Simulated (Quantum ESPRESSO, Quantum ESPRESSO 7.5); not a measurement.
## 1T-PtSSe, 1 layer: a series in the field along the normal

Aim: how the results for 1T-PtSSe, 1 layer change with the field along the normal.

Program: Quantum ESPRESSO 7.5. Level of theory: plane-wave DFT, PBE, PseudoDojo fully relativistic norm-conserving pseudopotentials (geometry by pw.x at PBE-D3(BJ), GBRV ultrasoft). Results are calculated unless marked as measured.

## Step 1: The structure

The cell holds 3 atoms: 1 Se, 1 Pt and 1 S. Cell: a = 3.660 Å, b = 3.660 Å, c = 19.122 Å, α = 90.0°, β = 90.0°, γ = 120.0°. It derives from PtSSe. Vacuum lies along c.

Set-up: Cell and atoms are relaxed without a field with a D3(BJ) correction and then held. Sawtooth field with dipole correction, 17 Å of vacuum in the starting cell, Fermi-Dirac smearing of 0.002 Ry; bands along a path at each field. Spin-orbit coupling with fully relativistic files.

Members -0.1, 0.2 and -0.2 took the same steps and show in the table alone.

This sheet is a model structure: its symmetry is held, and its stability is not tested here.

## Step 2: Variable-cell relaxation of the reference

What the set-up leaves free in this member is relaxed.

ref.relax.in

```
&control
  prefix = 'ref.relax'
  outdir = './out'
  pseudo_dir = './pseudo'
  nstep = 80
  forc_conv_thr = 0.0004
  calculation = 'vc-relax'
  etot_conv_thr = 1e-06
/
&system
  ibrav = 0
  nat = 3
  ntyp = 3
  ecutwfc = 50
  ecutrho = 250
  vdw_corr = 'grimme-d3'
  dftd3_version = 4
  occupations = 'smearing'
  smearing = 'fd'
  degauss = 0.004
/
&electrons
  conv_thr = 1e-09
  mixing_beta = 0.4
  electron_maxstep = 120
  mixing_mode = 'plain'
/
&ions
/
&cell
  cell_dofree = '2Dxy'
  press_conv_thr = 0.3
/
ATOMIC_SPECIES
  Se  78.9710  se_pbe_v1.uspp.F.UPF
  Pt  195.0840  pt_pbe_v1.4.uspp.F.UPF
  S   32.0600  s_pbe_v1.4.uspp.F.UPF
CELL_PARAMETERS angstrom
  3.66000000000000 0.00000000000000 0.00000000000000
  -1.83000000000000 3.16965297785105 0.00000000000000
  0.00000000000000 0.00000000000000 19.12240764687045
ATOMIC_POSITIONS crystal
  Se  0.666666666700 0.333333333300 0.444504696112
  Pt  0.000000000000 0.000000000000 0.508721528979
  S   0.333333333300 0.666666666700 0.555495303888
K_POINTS automatic
  12 12 1 0 0 0
```

The run is started by

```
$ OMP_NUM_THREADS=1 mpirun -n 4 pw.x -nk 4 -in ref.relax.in > ref.relax.out
```

Output:

```text
Program PWSCF v.7.5 starts
[citation notice left out]

     Parallel version (MPI & OpenMP), running on       4 processor cores
     Number of MPI processes:                 4
     Threads/MPI process:                     1

     MPI processes distributed on     1 nodes
[...]
Current dimensions of program PWSCF are:
     Max number of different atomic species (ntypx) = 10
     Max number of k-points (npk) =  40000
     Max angular momentum in pseudopotentials (lmaxx) =  4
     Message from routine setup:
     using ibrav=0 with symmetry is DISCOURAGED, use correct ibrav instead

     K-points division:     npool     =       4
     Subspace diagonalization in iterative solution of the eigenvalue problem:
     a serial algorithm will be used

     G-vector sticks info
     --------------------
     sticks:   dense  smooth     PW     G-vecs:    dense   smooth      PW
     Sum         823     661    199               100027    71563   11531

     Using Slab Decomposition

     bravais-lattice index     =            0
     lattice parameter (alat)  =       6.9164  a.u.
     unit-cell volume          =    1497.0351 (a.u.)^3
     number of atoms/cell      =            3
     number of atomic types    =            3
     number of electrons       =        28.00
     number of Kohn-Sham states=           18
     kinetic-energy cutoff     =      50.0000  Ry
     charge density cutoff     =     250.0000  Ry
     scf convergence threshold =      1.0E-09
     mixing beta               =       0.4000
     number of iterations used =            8  plain     mixing
     energy convergence thresh.=      1.0E-06
     force convergence thresh. =      4.0E-04
     press convergence thresh. =      3.0E-01
     Exchange-correlation=  SLA  PW   PBX  PBC
                           (   1   4   3   4   0   0   0)
     nstep                     =           80

     celldm(1)=   6.916398  celldm(2)=   0.000000  celldm(3)=   0.000000
     celldm(4)=   0.000000  celldm(5)=   0.000000  celldm(6)=   0.000000

     crystal axes: (cart. coord. in units of alat)
               a(1) = (   1.000000   0.000000   0.000000 )
               a(2) = (  -0.500000   0.866025   0.000000 )
               a(3) = (   0.000000   0.000000   5.224702 )

     reciprocal axes: (cart. coord. in units 2 pi/alat)
               b(1) = (  1.000000  0.577350 -0.000000 )
               b(2) = (  0.000000  1.154701  0.000000 )
               b(3) = (  0.000000 -0.000000  0.191398 )

     PseudoPot. # 1 for Se read from file:
     ./pseudo/se_pbe_v1.uspp.F.UPF
     Pseudo is Ultrasoft + core correction, Zval =  6.0
     Generated by new atomic code, or converted to UPF format
     Using radial grid of  877 points,  6 beta functions with:
                l(1) =   0
                l(2) =   0
                l(3) =   1
                l(4) =   1
                l(5) =   2
                l(6) =   2
     Q(r) pseudized with  8 coefficients,  rinner =    1.300   1.300   1.300
                                                       1.300   1.300

     PseudoPot. # 2 for Pt read from file:
     ./pseudo/pt_pbe_v1.4.uspp.F.UPF
     Pseudo is Ultrasoft + core correction, Zval = 16.0
     Generated by new atomic code, or converted to UPF format
     Using radial grid of  985 points,  6 beta functions with:
                l(1) =   0
                l(2) =   0
                l(3) =   1
                l(4) =   1
                l(5) =   2
                l(6) =   2
     Q(r) pseudized with  8 coefficients,  rinner =    1.300   1.300   1.300
                                                       1.300   1.300

     PseudoPot. # 3 for S  read from file:
     ./pseudo/s_pbe_v1.4.uspp.F.UPF
     Pseudo is Ultrasoft + core correction, Zval =  6.0
     Generated by new atomic code, or converted to UPF format
     Using radial grid of  907 points,  6 beta functions with:
                l(1) =   0
                l(2) =   0
                l(3) =   1
                l(4) =   1
                l(5) =   2
                l(6) =   2
     Q(r) pseudized with  8 coefficients,  rinner =    1.300   1.300   1.300
                                                       1.300   1.300

     atomic species   valence    mass     pseudopotential
     Se                6.00    78.97100     Se( 1.00)
     Pt               16.00   195.08400     Pt( 1.00)
     S                 6.00    32.06000     S ( 1.00)

      6 Sym. Ops. (no inversion) found

   Cartesian axes

     site n.     atom                  positions (alat units)
         1        Se     tau(   1) = (   0.5000000   0.2886751   2.3224044  )
         2        Pt     tau(   2) = (   0.0000000   0.0000000   2.6579182  )
         3        S      tau(   3) = (  -0.0000000   0.5773503   2.9022972  )

     --------------------------------------------
     DFT-D3 Dispersion Correction (3-body terms):
     --------------------------------------------
       Reference C6 values for interpolation:

         atom   Coordination number   C6
         S          0.000           268.01
         S          0.995           261.99
         S          1.990           251.62
         Se         0.000           427.35
         Se         0.990           427.57
         Se         1.981           421.05
         Pt         0.000           782.29
         Pt         1.919           692.72
         Pt         6.667           673.75

       Values used:

         atom   Coordination number  R0_AB[au]  C6      C8
         Se         4.037            3.332    421.05  29958.36
         Pt         6.179            3.168    673.75  70061.90
         S          3.929            3.128    251.62  12327.25

         Molecular C6 ( Ry / a.u.^6 ) =      3880.79

     number of k points=    19  Fermi-Dirac smearing, width (Ry)=  0.0040
                       cart. coord. in units 2pi/alat
        k(    1) = (   0.0000000   0.0000000   0.0000000), wk =   0.0138889
        k(    2) = (   0.0000000   0.0962250   0.0000000), wk =   0.0833333
        k(    3) = (   0.0000000   0.1924501   0.0000000), wk =   0.0833333
        k(    4) = (   0.0000000   0.2886751   0.0000000), wk =   0.0833333
        k(    5) = (   0.0000000   0.3849002   0.0000000), wk =   0.0833333
        k(    6) = (   0.0000000   0.4811252   0.0000000), wk =   0.0833333
        k(    7) = (   0.0000000  -0.5773503   0.0000000), wk =   0.0416667
        k(    8) = (   0.0833333   0.1443376   0.0000000), wk =   0.0833333
        k(    9) = (   0.0833333   0.2405626   0.0000000), wk =   0.1666667
        k(   10) = (   0.0833333   0.3367877   0.0000000), wk =   0.1666667
[...]
per-process dynamical memory:    97.3 Mb

     Self-consistent Calculation

     iteration #  1     ecut=    50.00 Ry     beta= 0.40
     Davidson diagonalization with overlap
     ethr =  1.00E-06,  avg # of iterations = 13.4

     negative rho (up, down):  1.717E-01 0.000E+00

     total cpu time spent up to now is       59.1 secs

     total energy              =    -278.53230595 Ry
     estimated scf accuracy    <       0.00339693 Ry

[...]
iteration # 10     ecut=    50.00 Ry     beta= 0.40
[...]
negative rho (up, down):  1.716E-01 0.000E+00

[...]
End of self-consistent calculation

[...]
the Fermi energy is    -1.0878 ev

!    total energy              =    -278.53341588 Ry
     estimated scf accuracy    <          5.8E-10 Ry
     smearing contrib. (-TS)   =      -0.00000006 Ry
     internal energy E=F+TS    =    -278.53341582 Ry

     The total energy is F=E-TS. E is the sum of the following terms:
     one-electron contribution =   -1025.37604864 Ry
     hartree contribution      =     515.60976469 Ry
     xc contribution           =     -95.00738081 Ry
     ewald contribution        =     326.30141801 Ry
     DFT-D3 Dispersion         =      -0.06116908 Ry

     convergence has been achieved in  10 iterations

     negative rho (up, down):  1.716E-01 0.000E+00

     Forces acting on atoms (cartesian axes, Ry/au):

     atom    1 type  1   force =     0.00000000    0.00000000   -0.02723269
     atom    2 type  2   force =     0.00000000    0.00000000    0.00135455
     atom    3 type  3   force =     0.00000000    0.00000000    0.02587814

     Total force =     0.037592     Total SCF correction =     0.000061

     Computing stress (Cartesian axis) and pressure

     negative rho (up, down):  1.716E-01 0.000E+00
          total   stress  (Ry/bohr**3)                   (kbar)     P=        2.81
  -0.00000930  -0.00000000   0.00000000           -1.37       -0.00        0.00
  -0.00000000  -0.00000930   0.00000000           -0.00       -1.37        0.00
  -0.00000000  -0.00000000   0.00007596           -0.00       -0.00       11.17

     Energy error            =      1.3E-02 Ry
     Gradient error          =      2.7E-02 Ry/Bohr
     Cell gradient error     =      1.4E+00 kbar

     number of scf cycles    =   3
     number of bfgs steps    =   2

     enthalpy           old  =    -278.5201172749 Ry
     enthalpy           new  =    -278.5334158778 Ry

     CASE: enthalpy          _new < enthalpy          _old

     new trust radius        =       0.0733744206 bohr
     new conv_thr            =       0.0000000007 Ry

     new unit-cell volume =   1539.26766 a.u.^3 (   228.09593 Ang^3 )
     density =      2.22852 g/cm^3

CELL_PARAMETERS (angstrom)
   3.711266749  -0.000000000   0.000000000
  -1.855633375   3.214051285   0.000000000
   0.000000000   0.000000000  19.122407647

ATOMIC_POSITIONS (crystal)
Se               0.6666666667        0.3333333333        0.4384827210
Pt               0.0000000000        0.0000000000        0.5047162708
S                0.3333333333        0.6666666667        0.5655225372

[...]
NEW-OLD atomic charge density approx. for the potential
     New effective cutoffs (rho, wfc):  249.17   49.94

     negative rho (up, down):  1.731E-01 0.000E+00

     total cpu time spent up to now is       79.9 secs

     per-process dynamical memory:    97.3 Mb

[...]
!    total energy              =    -278.53557891 Ry
[...]
Total force =     0.015473     Total SCF correction =     0.000050
[...]
number of bfgs steps    =   3
[...]
new trust radius        =       0.0326957837 bohr
[...]
!    total energy              =    -278.53624577 Ry
[...]
Total force =     0.007562     Total SCF correction =     0.000012
[...]
number of bfgs steps    =   4
[...]
new trust radius        =       0.0359653620 bohr
[...]
!    total energy              =    -278.53703341 Ry
[...]
Total force =     0.003325     Total SCF correction =     0.000016
[...]
number of bfgs steps    =   5
[...]
new trust radius        =       0.0539480430 bohr
[...]
!    total energy              =    -278.53807576 Ry
[...]
Total force =     0.009233     Total SCF correction =     0.000030
[...]
number of bfgs steps    =   6
[...]
new trust radius        =       0.0716483734 bohr
[...]
!    total energy              =    -278.53882840 Ry
[...]
Total force =     0.011628     Total SCF correction =     0.000037
[...]
number of bfgs steps    =   7
[...]
new trust radius        =       0.0253508615 bohr
[...]
!    total energy              =    -278.53903240 Ry
[...]
Total force =     0.007069     Total SCF correction =     0.000020
[...]
number of bfgs steps    =   8
[...]
new trust radius        =       0.0107456984 bohr
[...]
!    total energy              =    -278.53909218 Ry
[...]
Total force =     0.001652     Total SCF correction =     0.000063
[...]
number of bfgs steps    =   9
[...]
new trust radius        =       0.0031786045 bohr
[...]
Self-consistent Calculation

     iteration #  1     ecut=    50.00 Ry     beta= 0.40
     Davidson diagonalization with overlap
     ethr =  1.00E-06,  avg # of iterations =  3.2

     Threshold (ethr) on eigenvalues was too large:
     Diagonalizing with lowered threshold

     Davidson diagonalization with overlap
     ethr =  6.13E-09,  avg # of iterations =  4.3

     negative rho (up, down):  1.723E-01 0.000E+00

     total cpu time spent up to now is      231.4 secs

     total energy              =    -278.53909496 Ry
     estimated scf accuracy    <       0.00000169 Ry

[...]
iteration #  8     ecut=    50.00 Ry     beta= 0.40
[...]
negative rho (up, down):  1.723E-01 0.000E+00

[...]
End of self-consistent calculation

          k = 0.0000 0.0000 0.0000 (  8967 PWs)   bands (ev):

   -54.5189 -54.5189 -54.4600 -15.8074 -13.7760  -7.0419  -7.0419  -6.9215
    -4.6049  -4.6049  -2.9256  -2.3163  -1.8181  -1.8181   1.3890   1.3890
     3.0620   3.7989

          k =-0.0000 0.0973 0.0000 (  8975 PWs)   bands (ev):

   -54.5200 -54.5192 -54.4598 -15.7261 -13.7844  -7.0654  -6.9923  -6.8274
    -4.7214  -4.6667  -3.1382  -2.3043  -1.7965  -1.7484   0.9168   1.2712
     3.2571   3.9336

          k =-0.0000 0.1945 0.0000 (  8919 PWs)   bands (ev):

   -54.5230 -54.5199 -54.4594 -15.4928 -13.8083  -7.0712  -6.8608  -6.5989
    -5.1307  -4.7917  -3.5968  -2.1494  -1.8252  -1.7215   0.1147   1.0535
     3.6965   4.2470

          k =-0.0000 0.2918 0.0000 (  8917 PWs)   bands (ev):

   -54.5271 -54.5210 -54.4588 -15.1425 -13.8412  -7.0357  -6.7022  -6.3549
    -5.7179  -4.8475  -3.8773  -2.3195  -2.0659  -1.9073  -0.1557   0.9515
     4.0984   4.3891

          k =-0.0000 0.3890 0.0000 (  8922 PWs)   bands (ev):

   -54.5313 -54.5220 -54.4582 -14.7470 -13.8690  -7.2379  -6.5926  -6.4126
    -5.6468  -4.7101  -3.9577  -3.0434  -2.5375  -2.2374   0.2328   0.9980
     3.6272   4.9808

          k =-0.0000 0.4863 0.0000 (  8938 PWs)   bands (ev):

   -54.5343 -54.5228 -54.4578 -14.4293 -13.8698  -7.7537  -6.5562  -6.1331
    -5.4166  -4.3533  -3.8827  -3.6866  -3.1219  -2.7189   0.6964   1.0847
     3.3723   4.9260

[...]
4.0489   4.5217
[key lines of the parts left out:]
total energy              =    -278.53909545 Ry
the Fermi energy is    -0.8976 ev
convergence has been achieved in   8 iterations
```

It took 5 min on 4 MPI ranks of Arm Neoverse V1, shared host; peak memory 0.79 GiB; 20 min of CPU time.

Step by step:

| step | energy less that of the first step (eV) | largest force (eV/Å) | volume (Å³) |
| --- | --- | --- | --- |
| 1 | 0.0000 | 3.5380 | 221.84 |
| 2 | -0.3610 | 2.0581 | 224.93 |
| 3 | -0.5419 | 0.7002 | 227.57 |
| 4 | -0.5714 | 0.3238 | 228.10 |
| 5 | -0.5804 | 0.1392 | 227.48 |
| 6 | -0.5911 | 0.0695 | 225.98 |
| 7 | -0.6053 | 0.1938 | 222.87 |
| 8 | -0.6156 | 0.2337 | 218.77 |
| 9 | -0.6183 | 0.1312 | 217.33 |
| 10 | -0.6191 | 0.0345 | 217.02 |
| 11 | -0.6192 | 0.0066 | 217.16 |
| 12 | -0.6192 | 0.0012 | 217.20 |
| 13 | -0.6188 | 0.0011 | 217.20 |

| cell as run | before | after | change |
| --- | --- | --- | --- |
| a (Å) | 3.660 | 3.622 | -1.1 % |
| b (Å) | 3.660 | 3.622 | -1.1 % |

The atoms that moved most (Å, along periodic axes as changes of fractional coordinates times the final cell, across vacuum about the mean position):

| atom | dx | dy | dz | length |
| --- | --- | --- | --- | --- |
| S3 | 0.000 | 0.000 | 0.256 | 0.256 |
| Se1 | 0.000 | 0.000 | -0.190 | 0.190 |
| Pt2 | 0.000 | 0.000 | -0.066 | 0.066 |

Final coordinates:

```xyz
3
Lattice="3.6215 0.0000 0.0000 -1.8108 3.1363 0.0000 0.0000 0.0000 19.1224" Properties=species:S:1:pos:R:3
Se    1.8108    1.0454    8.3099
Pt    0.0000    0.0000    9.6618
S     0.0000    2.0909   10.8787
```

 The last row is no step: it is a fresh SCF in the final cell with a new plane-wave basis, +0 meV from the row before.

Numbers from this step:

```
free energy  : -3789.7171 eV
Fermi energy : -0.9033 eV
```

(Part 1 of 4 ends here.)

[Logs are printed without paths, hosts, clocks, repeated set-up lines and the standing remarks that a program may print on its own settings, such as how far it seeks lower states.]

[Hosts, paths, dates, database ids (printed as entryN), source tags and the programs' standing remarks are cut or masked in the printed files.]

[Maps of the electrostatic potential energy from the unnamed code leave out the sawtooth potential of an applied field or a dipole correction, so their vacuum need not be flat; planar profiles and work functions include it.]
